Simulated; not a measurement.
## Collinear magnetic orders of 1 ML Cr on Rh(001), 2 substrate layers

Wanted: the moments of 1 ML Cr on Rh(001), 2 substrate layers and the energy of each order that was tried.

Method: PBE; plane-wave spin-polarised DFT, collinear, PAW, relaxation of atoms; PAW set soft_1.

This is a report of a sequence of runs, with most program output left out.

**1. Set-up**

The cell holds 3 atoms: 2 Rh and 1 Cr. Cell: a = 2.684 Å, b = 2.684 Å, c = 17.707 Å, α = 90.0°, β = 90.0°, γ = 90.0°. pseudomorphic film on the measured substrate lattice, hard-sphere layer spacings, unrelaxed, 14 A of vacuum. Vacuum lies along c.

**2. Coarse relaxation**

The atoms that the input leaves free are moved downhill until their forces fall under the threshold; the cell stays fixed.

input.yaml reads:

```yaml
crystal:
  lattice:
    - [2.683965, 0.0, 0.0]
    - [0.0, 2.683965, 0.0]
    - [0.0, 0.0, 17.706982]
  atoms:
    - { symbol: Rh, position: [0.0, 0.0, 0.395324] }
    - { symbol: Rh, position: [0.5, 0.5, 0.502505] }
    - { symbol: Cr, position: [0.0, 0.0, 0.604676], spin: 2.5 }
magnetization:
  spin_polarized: true
kpoints:
  mp_grid: { grid: [8, 8, 1] }
hamiltonian:
  xc: pbe
  pseudopotentials: { kind: paw, paw: { folder: soft_1 } }
scf:
  occupations: { method: fermi_dirac, width: 0.1 }
  lower_state_search: "off"
relax:
  adjacent_minimum: "off"
  f_tol: 0.05
  max_steps: 40
```

Command:

```bash
$ dft run input.yaml --threads 4 --pin off --max-ram 8192MiB --backend cpu --events-out ev --progress --plain --runs-dir out
```

Elapsed: 15 s, on 4 threads of Arm Neoverse V1, shared host; peak memory 0.44 GiB.

Step by step:

```csv
step,energy less that of the first step (eV),largest force component (eV/Å)
1,0.0000,0.6876
2,-0.0256,0.2101
3,-0.0283,0.0867
4,-0.0288,0.0535
5,-0.0291,0.0005
```

The run keeps the 8 symmetry operations that it works with, so distortions that break them were not tested.

The atoms that moved most (Å):

```csv
atom,dx,dy,dz,length
Rh2,0.000,0.000,0.054,0.054
Cr3,0.000,0.000,-0.040,0.040
Rh1,0.000,0.000,-0.013,0.013
```

The relaxed structure:

```
Rh Cr
1.0
     2.68397    0.00000    0.00000
     0.00000    2.68397    0.00000
     0.00000    0.00000   17.70698
Rh Cr
2 1
Cartesian
  0.0000 0.0000 6.9865
  1.3420 1.3420 8.9514
  0.0000 0.0000 10.6669
```

The relaxation ends 9.7 meV an atom lower, with a largest force component of 5.2e-4 eV/Å.

**3. Relaxation**

The relaxation goes on from the geometry reached so far.

input.yaml, the sections that differ from step 2:

```yaml
crystal:
  lattice:
    - [2.683965, 0.0, 0.0]
    - [0.0, 2.683965, 0.0]
    - [0.0, 0.0, 17.706982]
  atoms:
    - { symbol: Rh, position: [0.0, 0.0, 0.39456381] }
    - { symbol: Rh, position: [0.5, 0.5, 0.50552966] }
    - { symbol: Cr, position: [0.0, 0.0, 0.60241153], spin: 2.5 }
kpoints:
  mp_grid: { grid: [12, 12, 1] }
relax:
  adjacent_minimum: "off"
  f_tol: 0.01
  max_steps: 60
# magnetization, hamiltonian, scf: as in step 2
```

The job ended after 21 s (4 threads; peak memory 0.5 GiB; 79 s of CPU time).

Step by step:

```csv
step,energy less that of the first step (eV),largest force component (eV/Å)
1,0.0000,0.0510
2,-0.0002,0.0264
3,-0.0002,0.0117
4,-0.0002,0.0001
```

The run keeps the 8 symmetry operations that it works with, so distortions that break them were not tested.

Final coordinates:

```xyz
3
Lattice="2.6840 0.0000 0.0000 0.0000 2.6840 0.0000 0.0000 0.0000 17.7070" Properties=species:S:1:pos:R:3
Rh    0.0000    0.0000    6.9887
Rh    1.3420    1.3420    8.9544
Cr    0.0000    0.0000   10.6617
```

First to last step the energy falls by 0.000 eV; the largest move, 0.005 Å, is that of Cr3.

**4. Start 1: ferro +**

A self-consistent run from these starting moments shows which magnetic state they lead to.

All moments start parallel, the simplest order.

input.yaml, the sections that differ from step 3:

```yaml
crystal:
  lattice:
    - [2.683965, 0.0, 0.0]
    - [0.0, 2.683965, 0.0]
    - [0.0, 0.0, 17.706982]
  atoms:
    - { symbol: Rh, position: [0.0, 0.0, 0.3946839] }
    - { symbol: Rh, position: [0.5, 0.5, 0.5057015] }
    - { symbol: Cr, position: [0.0, 0.0, 0.6021196], spin: 2.5 }
checkpoint:
  write: ground.run
  compress: false
  write_wavefunctions: false
  write_every: 100000
# magnetization, kpoints, hamiltonian, scf: as in step 3
# relax: removed
```

Wall time 9.8 s (4 threads); peak memory 0.45 GiB.

Site moment by atom:

```csv
atom,site moment (μB)
Rh1,0.00
Rh2,-0.03
Cr3,2.89
```

The run ends ferromagnetic, with moments up to 2.89 μB.

**5. Order 2, typed as antiferro q=(1/2,1/2,0) +−**

Wavevectors q are in fractions of the reciprocal vectors of the first cell as typed.

Now an order with opposed moments, at the same cutoff and smearing.

This order needs a doubled cell of 6 atoms.

input.yaml, the sections that differ from step 4:

```yaml
crystal:
  lattice:
    - [5.36793, 0.0, 0.0]
    - [2.683965, 2.683965, 0.0]
    - [0.0, 0.0, 17.706982]
  atoms:
    - { symbol: Rh, position: [0.0, 0.0, 0.3946839] }
    - { symbol: Rh, position: [0.5, 0.0, 0.3946839] }
    - { symbol: Rh, position: [0.0, 0.5, 0.5057015] }
    - { symbol: Rh, position: [0.5, 0.5, 0.5057015] }
    - { symbol: Cr, position: [0.0, 0.0, 0.6021196], spin: 2.5 }
    - { symbol: Cr, position: [0.5, 0.0, 0.6021196], spin: -2.5 }
kpoints:
  mp_grid: { grid: [6, 12, 1] }
output:
  write_density: true
  write_potential: true
  elf: true
  volumetric_format: npy
# magnetization, hamiltonian, scf, checkpoint: as in step 4
```

Wall time 14 s (4 threads); peak memory 0.94 GiB; 51 s of CPU time.

Site moment by atom:

```csv
atom,site moment (μB)
Rh1,-0.06
Rh2,0.06
Rh3,0.00
Rh4,0.00
Cr5,2.73
Cr6,-2.73
```

The run ends antiferromagnetic, with moments up to 2.73 μB, 68.8 meV an atom below the first run in free energy.

**6. Start 3: antiferro q=(0,1/2,0) +−**

The density is converged from the given moments; the state reached depends on that start.

The cell is doubled to 6 atoms to hold this order.

This run holds the same structure in another cell (a 5.368 → 2.684 Å, b 3.796 → 5.368 Å, γ 45.0 → 90.0°).

input.yaml, the sections that differ from step 5:

```yaml
crystal:
  lattice:
    - [2.683965, 0.0, 0.0]
    - [0.0, 5.36793, 0.0]
    - [0.0, 0.0, 17.706982]
  atoms:
    - { symbol: Rh, position: [0.0, 0.0, 0.3946839] }
    - { symbol: Rh, position: [0.0, 0.5, 0.3946839] }
    - { symbol: Rh, position: [0.5, 0.25, 0.5057015] }
    - { symbol: Rh, position: [0.5, 0.75, 0.5057015] }
    - { symbol: Cr, position: [0.0, 0.0, 0.6021196], spin: 2.5 }
    - { symbol: Cr, position: [0.0, 0.5, 0.6021196], spin: -2.5 }
kpoints:
  mp_grid: { grid: [12, 6, 1] }
# magnetization, hamiltonian, scf, checkpoint: as in step 5
# output: removed
```

Run time: 15 s. Hardware: 4 threads; peak memory 0.88 GiB.

Site moment by atom:

```csv
atom,site moment (μB)
Rh1,0.41
Rh2,-0.41
Rh3,0.00
Rh4,0.00
Cr5,2.79
Cr6,-2.79
```

The run ends antiferromagnetic, with moments up to 2.79 μB, 53.8 meV an atom below the first run in free energy.

**7. The states side by side**

Lowest of the starts tried; no proof of the ground state. Ranking, by row:

```csv
typed order,final state,order kept,energy over the lowest (meV an atom),energy (meV a magnetic atom),largest moment (μB),net moment (μB a cell),atoms
"antiferro q=(1/2,1/2,0) +-",antiferromagnetic,yes,0,0,2.73,0,6
"antiferro q=(0,1/2,0) +-",antiferromagnetic,yes,15,45,2.792,0,6
ferro +,ferromagnetic,yes,68.78,206.4,2.886,3.453,3
```

**8. Against a Heisenberg model**

Couplings from a run on the lowest state (constrained moments), the nearest shells, then any above a tenth of the largest J:

```csv
pair,distance (Å),mean J (meV),range within the shell (meV)
Cr–Cr,2.68,-24.1,0
Cr–Cr,3.80,-16.8,0
Cr–Cr,5.37,4.90,0
Cr–Cr,6.00,-0.223,0
Cr–Cr,7.59,1.42,0
```

With E = −Σ J e·e over ordered pairs, summed pair by pair out to 8.05 Å, the orders cost (meV a magnetic atom):

```csv
typed order,self-consistent,from the couplings
"antiferro q=(1/2,1/2,0) +-",0.0,0.0
"antiferro q=(0,1/2,0) +-",45.0,-27.5
ferro +,206.4,214.3
```

**9. Summary of results**

```json
{
  "lowest state found": "antiferromagnetic (typed antiferro q=(1/2,1/2,0) +−)",
  "largest site moment in that state": "2.73 μB",
  "net moment a cell in that state": "0 μB",
  "next state": "antiferromagnetic, 45.0 meV a magnetic atom higher"
}
```

Of the runs that finished, the antiferromagnetic state from the start «antiferro q=(1/2,1/2,0) +−» lies lowest, with moments up to 2.73 μB, 45 meV a magnetic atom below the next, another antiferromagnetic state. The moments on Cr change by no more than 6 % between the orders, so they keep their size. A coupling run on the lowest state with moments reads a negative rotation (-60 meV a cell at q = (0.00, -0.50, 0.00) of its cell, a point of a coarse mesh), so another order, collinear or not, may lie lower; for orders in the ranking the self-consistent energies outweigh this reading. The couplings rank the orders otherwise than the self-consistent runs; why was not tested.

To bear in mind: Only free energies at a smearing of 0.1 eV are compared; with states at the Fermi level the differences shift at zero width. Only 3 distinct end states were reached, which is no proof of the ground state: further patterns and wavevectors are not in the ranking. The program's own search for lower states was off in the run that this rests on.

[Logs and program files are shortened in this print: banners, set-up blocks, solver, clock and traceback lines can be left out without a mark of their own.]

[Logs are printed without paths, hosts, clocks, repeated set-up lines and the standing remarks that a program may print on its own settings, such as how far it seeks lower states.]

[Hosts, paths, dates, database ids (printed as entryN), source tags and the programs' standing remarks are cut or masked in the printed files.]

[Where a cell is said to come from a database of computed structures, the database is the Materials Project.]
